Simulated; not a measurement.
# Electron–phonon scattering in Cs (Im-3m), part 2 of 3

How good a conductor is Cs (Im-3m) when only phonons scatter, and how much computing does the answer need?

DFT PBE, scalar-relativistic, plane waves, PAW.

So far. Step 2 (Relaxing cell and atoms): The largest force is now zero by symmetry and the largest stress component 0.0043 GPa, small enough for phonons. Step 3 (Phonons: q 1×1×1, k 4×4×4): With one atom in the cell, the zone centre holds the three translations alone and tests nothing. The relaxed cell has a = 6.159 Å (conventional setting).

## Step 4: Coupling and resistivity: q 1×1×1, k 4×4×4, scattering 8×8×8

A first run on coarse meshes.

Contents of input.yaml:

```yaml
crystal:
  lattice:
    - [-3.0796683681, 3.0796683681, 3.0796683681]
    - [3.0796683681, -3.0796683681, 3.0796683681]
    - [3.0796683681, 3.0796683681, -3.0796683681]
  atoms:
    - { symbol: Cs, position: [0.0, 0.0, 0.0] }
kpoints:
  mp_grid: { grid: [4, 4, 4] }
hamiltonian:
  xc: pbe
scf:
  occupations: { method: methfessel_paxton, width: 0.2 }
output:
  eigenvalues: true
phonons:
  method: dfpt
  qmesh: [1, 1, 1]
  temperatures: { t_max: 1000, t_step: 50 }
  qpath:
    path:
      - [[0.0, 0.0, 0.0], [0.5, -0.5, 0.5], [0.0, 0.0, 0.5], [0.0, 0.0, 0.0], [0.25, 0.25, 0.25], [0.5, -0.5, 0.5]]
      - [[0.25, 0.25, 0.25], [0.0, 0.0, 0.5]]
    npoints: 10
  electrical_resistivity:
    mesh: [8, 8, 8]
    temperatures: [20.0, 50.0, 80.0, 100.0, 150.0, 200.0, 273.0, 300.0, 400.0, 500.0, 600.0, 800.0]
  superconductivity: { mesh: [8, 8, 8], eliashberg_equations: false }
  electron_occupations: "off"
```

Launch:

```bash
> dft run input.yaml --threads 4 --pin off --max-ram 10240MiB --backend cpu --events-out ev --progress --plain --runs-dir out
```

Numbers of over 12 decimals in the logs are rounded to 6 here.

Log:

```text
[the first part of the log is left out]
  E_kinetic    = 140.795715
  E_local      = -396.627386  (includes V_loc(G=0)·N_el)
  E_nonlocal   = 30.204772
  E_hartree    = 139.114992
  E_xc         = -172.858114
  E_vxc        = -124.517716  (∫ρ·V_xc dr)
  E_paw        = -5066.752255  (= ΣΔE_a)
  E_vpaw       = -20.811094  (= ΣTr[D̂ρ^β])
  E_aug_tail   = -0.000001  (compensation charges beyond the density's cutoff)
  E_ewald      = -344.574227
  E_smearing   = -0.025490  (= −TS)
  E_closure    = -0.000000  (closes the sum)
  Σ components = -5670.721996   (vs F -5670.721996, Δ=0.00e0)
--- Band table (eV; the first three rows and the last of 13) ---
  k-point 0: bands = ["-21.6962", "-8.4442", "-8.4442", "-8.4442", "0.5012", "4.6455", "4.6455", "4.6455", "5.4930"]
  k-point 1: bands = ["-21.6931", "-8.5105", "-8.4660", "-8.4443", "1.1391", "3.8867", "4.1452", "5.3038", "5.3402"]
  k-point 2: bands = ["-21.6900", "-8.5742", "-8.4876", "-8.4443", "2.2058", "3.0180", "3.8081", "5.3249", "5.9361"]
  k-point 12: bands = ["-21.6851", "-8.5372", "-8.5372", "-8.5372", "2.8250", "2.8250", "5.1170", "5.1170", "5.1170"]
--- Phonons (Γ-DFPT): 1 representative perturbation + reference, on 13 of 64 k-points (Σ response iterations 4) ---
  k mesh reduced under 8 symmetry operations, with k and −k counted as one. Each operation leaves every solved perturbation unchanged. A smaller set is not used because it would not reduce the number of displacements times k-points to solve
  ASR residual: 4.525e-5 → 0.000e0 eV/Å²; symmetrization residual: 1.052e-20 eV/Å²
  ASR residual per site (eV/Å²): 4.53e-5
  Γ frequencies (cm⁻¹): 0.00 0.00 0.00
--- Phonons (arbitrary-q DFPT): 1 irreducible q on the 1×1×1 mesh ---
  q = [0.0000, 0.0000, 0.0000] (star 1, of the zone-centre solve; hermiticity 2.34e-16, symmetrization 4.49e-16): -0.00 0.00 0.00
  sum rule: each row above includes the acoustic sum rule's correction from the zone centre's row sums; it moved no ω² by more than (0.30 cm⁻¹)²
  mesh force constants: q→R imaginary residual 0.00e0; ASR residual 4.525e-5 → 0.000e0 eV/Å²; symmetrization residual 1.355e-20 eV/Å²
  interpolated dispersion: 62 rows × 3 modes
  density of states and harmonic sums: on the 14×14×14 q-mesh, interpolated from the force constants of a 1×1×1 supercell (no non-analytic term)
  largest difference from the sums on the solved wave vectors: F 0.00e0 eV, S 0.00e0 and C_V 0.00e0 eV/K
  zero-point energy: -0.000000 eV/cell   skipped modes (ω ≤ 0): 312, of them read as no rigid motion or as one in doubt: 309 (2.999e0 modes/cell left out, lowest 0.00 cm⁻¹)   left out of the sums: 1.00e0 of the cell's modes: C_V's classical limit lies that fraction below 3 k_B per atom; for a crystal, a wire or a layer, F and S can be off by more, and a phonons.interpolated_qmesh denser along its periods is the remedy for the sampling
Error: electrical resistivity: the lowest mode at the wavevector [0.0000, 0.0000, 0.1250] has zero frequency, as a layer's or a chain's that nothing holds: the electrons' scattering needs a crystal or sheet that is bound throughout
The harmonic force constants that this run solved are whole in <dir>
```

Run time: 1.5 s. Hardware: 4 threads of Arm Neoverse V1, shared host; peak memory 0.42 GiB.

The run ended with an error.

The program's message: “electrical resistivity: the lowest mode at the wavevector [0.0000, 0.0000, 0.1250] has zero frequency, as a layer's or a chain's that nothing holds: the electrons' scattering needs a crystal or sheet …”

On so coarse a q mesh the interpolation leaves a mode at zero frequency, and the run stops; a finer q mesh removes it.

## Step 5: Coupling and resistivity: q 2×2×2, k 6×6×6, scattering 8×8×8

The next rung changes the q mesh, which sets the reach of the force constants and couplings; the k mesh of the density and its response.

input.yaml, the sections that differ from step 4:

```yaml
kpoints:
  mp_grid: { grid: [6, 6, 6] }
phonons:
  method: dfpt
  qmesh: [2, 2, 2]
  temperatures: { t_max: 1000, t_step: 50 }
  qpath:
    path:
      - [[0.0, 0.0, 0.0], [0.5, -0.5, 0.5], [0.0, 0.0, 0.5], [0.0, 0.0, 0.0], [0.25, 0.25, 0.25], [0.5, -0.5, 0.5]]
      - [[0.25, 0.25, 0.25], [0.0, 0.0, 0.5]]
    npoints: 10
  electrical_resistivity:
    mesh: [8, 8, 8]
    temperatures: [20.0, 50.0, 80.0, 100.0, 150.0, 200.0, 273.0, 300.0, 400.0, 500.0, 600.0, 800.0]
  superconductivity: { mesh: [8, 8, 8] }
# crystal, hamiltonian, scf, output: as in step 4
```

Log:

```text
[...]
Crystal: 1 atoms, lattice volume = 116.835 Å³
Basis set: ecut = 420 eV, 2243 PW (Γ), exchange–correlation on 72×72×72 points (8 copies of the dense FFT grid, shifted against one another)
Bands: 9, of which v1, the nominal top of the filled ones, is band 5 counted from 1 (4 counted from 0)
Symmetry: 48 space group operations
k-points: 16 of 216
[...]
SCF iter   1: F=—  HF=-5670.755662 eV  |F-HF|=—  |Δ(HF+E_count)|=         —  Δρ=2.58e-4  dr2=5.84e-5  ethr=1.77e-3  ⟨swp⟩=5.7  Hψ=1125  notcnv=0
[...]
SCF iter   8: F=-5670.755992 eV  HF=-5670.755992 eV  |F-HF|=1.82e-12  |Δ(HF+E_count)|=  4.09e-11  S|Δr|=    0.00e0  Δρ=3.19e-8  dr2=2.15e-12  ethr=1.00e-12  ⟨swp⟩=5.5  Hψ=524  notcnv=0
SCF 1 converged in 8 iterations: F = -5670.755992 eV  dr2 = 2.15e-12
[...]
NSCF: frozen V_eff on 16 k-points
[...]
DFPT response loops at q = (0, 0, 0) (fractional): preconditioner auto → Kerker (q_TF=auto, 1.780 Å⁻¹) (partly filled bands, converged f_vac=0.000); β = 1.00, the filter's whole step (`scf.mixing.beta` (0.50) is not read by the response loops under this deck's `scf.mixing.preconditioner`; to damp them name `kerker` or `kerker_dos`, under which they read `scf.mixing.beta`, and type it under 1.00, their step now; both keys bind the ground state too); Broyden in place of MSR1
[...]
SCF iter   1: F=—  HF=-5670.755662 eV  |F-HF|=—  |Δ(HF+E_count)|=         —  Δρ=2.58e-4  dr2=5.84e-5  ethr=1.77e-3  ⟨swp⟩=5.7  Hψ=1125  notcnv=0
[...]
SCF iter   8: F=-5670.755992 eV  HF=-5670.755992 eV  |F-HF|=2.73e-12  |Δ(HF+E_count)|=  4.18e-11  S|Δr|=    0.00e0  Δρ=3.17e-8  dr2=2.16e-12  ethr=1.00e-12  ⟨swp⟩=3.0  Hψ=313  notcnv=0
SCF 2 converged in 8 iterations: F = -5670.755992 eV  dr2 = 2.16e-12
[...]
SCF converged after 8 iterations
[...]
Free energy (F): -5670.755992 eV
[...]
Internal energy: -5670.745679 eV  (E = F + TS)
E sigma→0 (E₀):  -5670.753414 eV
Entropy (-TS):   -0.010313 eV (-10.313 meV/atom)
Fermi energy:    2.166596 eV
[...]
--- Band table (eV; the first three rows and the last of 16) ---
[...]
--- Phonons (Γ-DFPT): 1 representative perturbation + reference (Σ response iterations 4) ---
  ASR residual: 1.968e-5 → 0.000e0 eV/Å²; symmetrization residual: 3.316e-14 eV/Å²
  ASR residual per site (eV/Å²): 1.97e-5
  Γ frequencies (cm⁻¹): 0.00 0.00 0.00
--- Phonons (arbitrary-q DFPT): 3 irreducible q on the 2×2×2 mesh ---
[...]
q = [0.0000, 0.0000, -0.5000] (star 6, 2 solved perturbations in 114 linear systems a pass and spin channel, the states on 68 of 216 k-point pairs; hermiticity 9.56e-11, symmetrization 3.95e-11): 5.15 21.05 35.15
  q = [-0.5000, -0.5000, -0.5000] (star 1, 1 solved perturbation on 30 of 216 k-point pairs; hermiticity 1.72e-12, symmetrization 1.03e-12): 32.75 32.75 32.75
[...]
interpolated dispersion: 62 rows × 3 modes
[...]
zero-point energy: 0.004108 eV/cell   skipped modes (ω ≤ 0): 3   left out of the sums: 3.64e-4 of the cell's modes: C_V's classical limit lies that fraction below 3 k_B per atom; for a crystal, a wire or a layer, F and S can be off by more, and a phonons.interpolated_qmesh denser along its periods is the remedy for the sampling
--- Electrical resistivity: potentials and phonons of a 2×2×2 supercell ---
  scattering by harmonic phonons alone, with no dipole-dipole term; scattering by other electrons, impurities, surfaces and spin disorder is left out, and so is spin–orbit coupling
  the resistivity is that of a variational response, whose dependence on the energy is improved iteratively
  at the Fermi level of each mesh (of a tensor a third of its trace):
           mesh   spin    states/(eV spin)  plasma energy (eV)         λ      λ_tr    ħω_log (meV)
          8×8×8                     0.6505              3.0511    0.2640    0.3088           1.452
          4×4×4                     1.3038              4.3555    0.8144    1.0108           0.962
  resistivity on the deck's mesh, µΩ·cm:
     T (K)       trace/3  mesh converged            xx            yy            zz    lowest order   relaxation time
     20.00      2.0321e0              no      2.0321e0      2.0321e0      2.0321e0        2.4009e0          1.8052e0
     50.00      5.8151e0              no      5.8151e0      5.8151e0      5.8151e0        6.5897e0          5.2096e0
     80.00      9.5051e0              no      9.5051e0      9.5051e0      9.5051e0        1.0843e1          8.5275e0
    100.00      1.1990e1              no      1.1990e1      1.1990e1      1.1990e1        1.3863e1          1.0763e1
    150.00      1.8250e1              no      1.8250e1      1.8250e1      1.8250e1        2.1729e1          1.6405e1
    200.00      2.4571e1              no      2.4571e1      2.4571e1      2.4571e1        2.9544e1          2.2116e1
    273.00      3.3596e1              no      3.3595e1      3.3596e1      3.3596e1        4.0495e1          3.0280e1
    300.00      3.6925e1              no      3.6925e1      3.6925e1      3.6925e1        4.4418e1          3.3324e1
    400.00      4.8888e1              no      4.8888e1      4.8888e1      4.8888e1        5.8524e1          4.4202e1
    500.00      6.0822e1              no      6.0822e1      6.0822e1      6.0822e1        7.2190e1          5.5146e1
    600.00      7.2496e1              no      7.2496e1      7.2496e1      7.2496e1        8.5591e1          6.5910e1
    800.00      9.5755e1              no      9.5755e1      9.5755e1      9.5755e1        1.1195e2          8.7564e1
  mean free path at 20 K (of a tensor a third of its trace): 189 nm by what each carries, 149 by the Fermi surface alone
  Hall coefficient in a weak field at 20 K (a third of the trace): -6.054e-10 m³/C (as a tensor it moves by 3.1 % between the two finest meshes); by each state's relaxation time: -6.479e-10 m³/C; by a constant relaxation time: -5.795e-10 m³/C
[...]
the resistivity times a path that all electrons share, by the Fermi surface of the deck's mesh alone (a third of the trace): 3.030e-15 Ω·m²
  not converged in the mesh (λ; λ_tr; the resistivity at 20 K by 70.87 %; the resistivity at 50 K by 50.72 %; the resistivity at 80 K by 48.00 %; the resistivity at 100 K by 53.47 %; the resistivity at 150 K by 47.69 %; the resistivity at 200 K by 45.48 %; the resistivity at 273 K by 42.46 %; the resistivity at 300 K by 41.62 %; the resistivity at 400 K by 41.51 %; the resistivity at 500 K by 38.48 %; the resistivity [...]
  vibrations of 8 cells: unjudged by the run; compare a larger repeat
  the changes of the potential over all sites missed a rigid shift's by 0.00 % (the site terms' by 0.55 %)
  between the force constants' wavevectors the phonons are obtained by Fourier interpolation alone: along a vector of fewer than three repeats the shortest translation of the supercell is 10.668 Å, and under 13.335 Å the phonon self-energy is left out by default: enlarge phonons.supercell (under dfpt, phonons.qmesh)
--- Superconductivity: potentials and phonons of a 2×2×2 supercell ---
           mesh         λ    ħω_log (meV)  μ* declared at (meV)
          8×8×8    0.2640           1.452                2.267
          4×4×4    0.8144           0.962                1.825
  λ by the species' shares of the modes' patterns: Cs 0.2640
  with the Fermi level up to 4.4 meV (the hardest mode) off, states and modes as they are: density of states 0.6478 to 0.6531 /eV of one spin and cell, λ 0.2627 to 0.2653
  transition temperature on the deck's mesh (K), isotropic and anisotropic, restricted to the Fermi surface (FSR) and over the full bandwidth (FBW), and the last with the density of states resolved in a narrower window:
        μ*   McMillan   Allen–Dynes      iso. FSR      iso. FBW    aniso. FSR    aniso. FBW  narrow window
      0.08      0.006         0.006    none_found    none_found    none_found    none_found     none_found
      0.10      0.002         0.002    none_found    none_found    none_found    none_found     none_found
      0.12      0.000         0.000    none_found    none_found    none_found    none_found     none_found
      0.13      0.000         0.000    none_found    none_found    none_found    none_found     none_found
      0.14      0.000         0.000    none_found    none_found    none_found    none_found     none_found
      0.16      0.000         0.000    none_found    none_found    none_found    none_found     none_found
      0.20      0.000         0.000    none_found    none_found    none_found    none_found     none_found
  none_found: no transition down to 0.1 K
  isotope coefficients −∂ln Tc/∂ln M under μ* = 0.13, the force constants as they are, of the isotropic transitions restricted to the Fermi surface and over the full bandwidth: Cs - and -
  not converged in the mesh (λ, the transition temperature): between neighbouring meshes, the two finest first, λ moves by 208.46 % and the anisotropic transition temperature over the full bandwidth at μ* = 0.13 by (not known); converged means that the two finest part by at most 2.00 % and 5.00 %
  vibrations of 8 cells: unjudged by the run; compare a larger repeat
[...]
```

The job ended after 18 s (4 threads; peak memory 0.74 GiB).

Numbers from this step:

| Item | Value |
| --- | --- |
| zero point energy | 0.004108 eV/cell |
| share of imaginary modes in the plain interpolation between solved wavevectors | 0 |
| highest frequency, solved or plainly interpolated | 35.15 cm⁻¹ |
| Debye temperature (second moment) | 44 K |
| resistivity at 300 K | 36.92 μΩ cm |
| coupling constant λ | 0.264 |
| density of states at the Fermi level | 0.6505 states/eV a spin and cell |
| log mean phonon energy ħω_log | 1.452 meV |
| transport coupling constant λ_tr | 0.3088, 0.3088, 0.3088 (xx, yy, zz) |
| Drude plasma energy | 3.051, 3.051, 3.051 eV (xx, yy, zz) |
| resistivity times mean free path | 30.3, 30.3, 30.3 × 10⁻¹⁶ Ω m² (xx, yy, zz) |
| second-moment phonon energy ħω₂ | 2.267 meV |
| coupling λ by branch | 0.151, 0.0387, 0.0745 (branches by rank of frequency) |

Resistivity, by row:

```tsv
T (K)	ρ_xx (μΩ cm)	ρ_yy	ρ_zz	ρ by Ziman's lowest order, mean	ρ by relaxation times, mean	within 2 % of the coarser mesh
20	2.032	2.032	2.032	2.401	1.805	no
50	5.815	5.815	5.815	6.59	5.21	no
80	9.505	9.505	9.505	10.84	8.528	no
100	11.99	11.99	11.99	13.86	10.76	no
150	18.25	18.25	18.25	21.73	16.4	no
200	24.57	24.57	24.57	29.54	22.12	no
273	33.6	33.6	33.6	40.49	30.28	no
300	36.92	36.92	36.92	44.42	33.32	no
400	48.89	48.89	48.89	58.52	44.2	no
500	60.82	60.82	60.82	72.19	55.15	no
600	72.5	72.5	72.5	85.59	65.91	no
800	95.75	95.75	95.76	111.9	87.56	no
```

By its own test the run is not converged in the mesh. λ = 0.264 and 36.9 μΩ cm at 300 K. The run's own test puts 42 % between its two finest meshes on the component of the resistivity at 300 K that moves most, so it is not converged. By the run's own test λ moves by 208 % between its two finest scattering meshes.

## Step 6: Coupling and resistivity: q 2×2×2, k 6×6×6, scattering 12×12×12

The next rung changes the scattering mesh, which samples the Fermi surface.

Edit input.yaml of step 5 so:

```diff
@@ -25,4 +25,4 @@
   electrical_resistivity:
-    mesh: [8, 8, 8]
+    mesh: [12, 12, 12]
     temperatures: [20.0, 50.0, 80.0, 100.0, 150.0, 200.0, 273.0, 300.0, 400.0, 500.0, 600.0, 800.0]
-  superconductivity: { mesh: [8, 8, 8] }
+  superconductivity: { mesh: [12, 12, 12] }
```

Log:

```text
[...]
Crystal: 1 atoms, lattice volume = 116.835 Å³
Basis set: ecut = 420 eV, 2243 PW (Γ), exchange–correlation on 72×72×72 points (8 copies of the dense FFT grid, shifted against one another)
Bands: 9, of which v1, the nominal top of the filled ones, is band 5 counted from 1 (4 counted from 0)
Symmetry: 48 space group operations
k-points: 16 of 216
[...]
none_found: no transition down to 0.1 K
[...]
not converged in the mesh (λ): between neighbouring meshes, the two finest first, λ moves by 2.27 % and 38.69 % and the anisotropic transition temperature over the full bandwidth at μ* = 0.13 by nothing (neither mesh has one) and nothing (neither mesh has one); converged means that the two finest part by at most 2.00 % and 5.00 %
  vibrations of 8 cells: unjudged by the run; compare a larger repeat
[...]
[key lines of the parts left out:]
SCF converged after 8 iterations
Free energy (F): -5670.755992 eV
Fermi energy:    2.166596 eV
```

Wall time 25 s (4 threads); peak memory 0.74 GiB; 87 s of CPU time.

Numbers from this step:

```yaml
resistivity_at_300_k: 35.36 μΩ cm
coupling_constant_lambda: 0.2654
density_of_states_at_the_fermi_level: 0.6696 states/eV a spin and cell
log_mean_phonon_energy_omega_log: 1.444 meV
transport_coupling_constant_lambda_tr: 0.3037, 0.3037, 0.3037 (xx, yy, zz)
drude_plasma_energy: 3.038, 3.038, 3.038 eV (xx, yy, zz)
resistivity_times_mean_free_path: 30.13, 30.13, 30.13 × 10⁻¹⁶ Ω m² (xx, yy, zz)
second_moment_phonon_energy_omega: 2.232 meV
coupling_lambda_by_branch: 0.15, 0.0404, 0.0749 (branches by rank of frequency)
```

Resistivity, by row:

```tsv
T (K)	ρ_xx (μΩ cm)	ρ_yy	ρ_zz	ρ by Ziman's lowest order, mean	ρ by relaxation times, mean	within 2 % of the coarser mesh
20	1.985	1.985	1.985	2.382	1.81	no
50	5.698	5.698	5.698	6.505	5.226	no
80	9.284	9.284	9.284	10.59	8.526	no
100	11.68	11.68	11.68	13.35	10.73	no
150	17.69	17.69	17.69	20.33	16.28	no
200	23.64	23.64	23.64	27.27	21.78	no
273	32.26	32.26	32.26	37.19	29.77	no
300	35.36	35.36	35.36	40.8	32.63	no
400	46.87	46.87	46.87	53.91	43.36	no
500	58.07	58.07	58.07	66.68	53.82	no
600	68.99	68.99	68.99	79.17	64.04	no
800	90.51	90.51	90.51	103.5	84.37	no
```

By its own test the run is not converged in the mesh. λ = 0.265 and 35.4 μΩ cm at 300 K, against 0.264 and 36.9 in the run with q 2×2×2, k 6×6×6, scattering 8×8×8 (+0.5 % and -4.2 %). The run's own test puts 15 % between its two finest meshes on the component of the resistivity at 300 K that moves most, more than that change.

[end of part 2 of 3]

[Logs are printed without paths, hosts, clocks, repeated set-up lines and the standing remarks that a program may print on its own settings, such as how far it seeks lower states.]

[Hosts, paths, dates, database ids (printed as entryN), source tags and the programs' standing remarks are cut or masked in the printed files.]
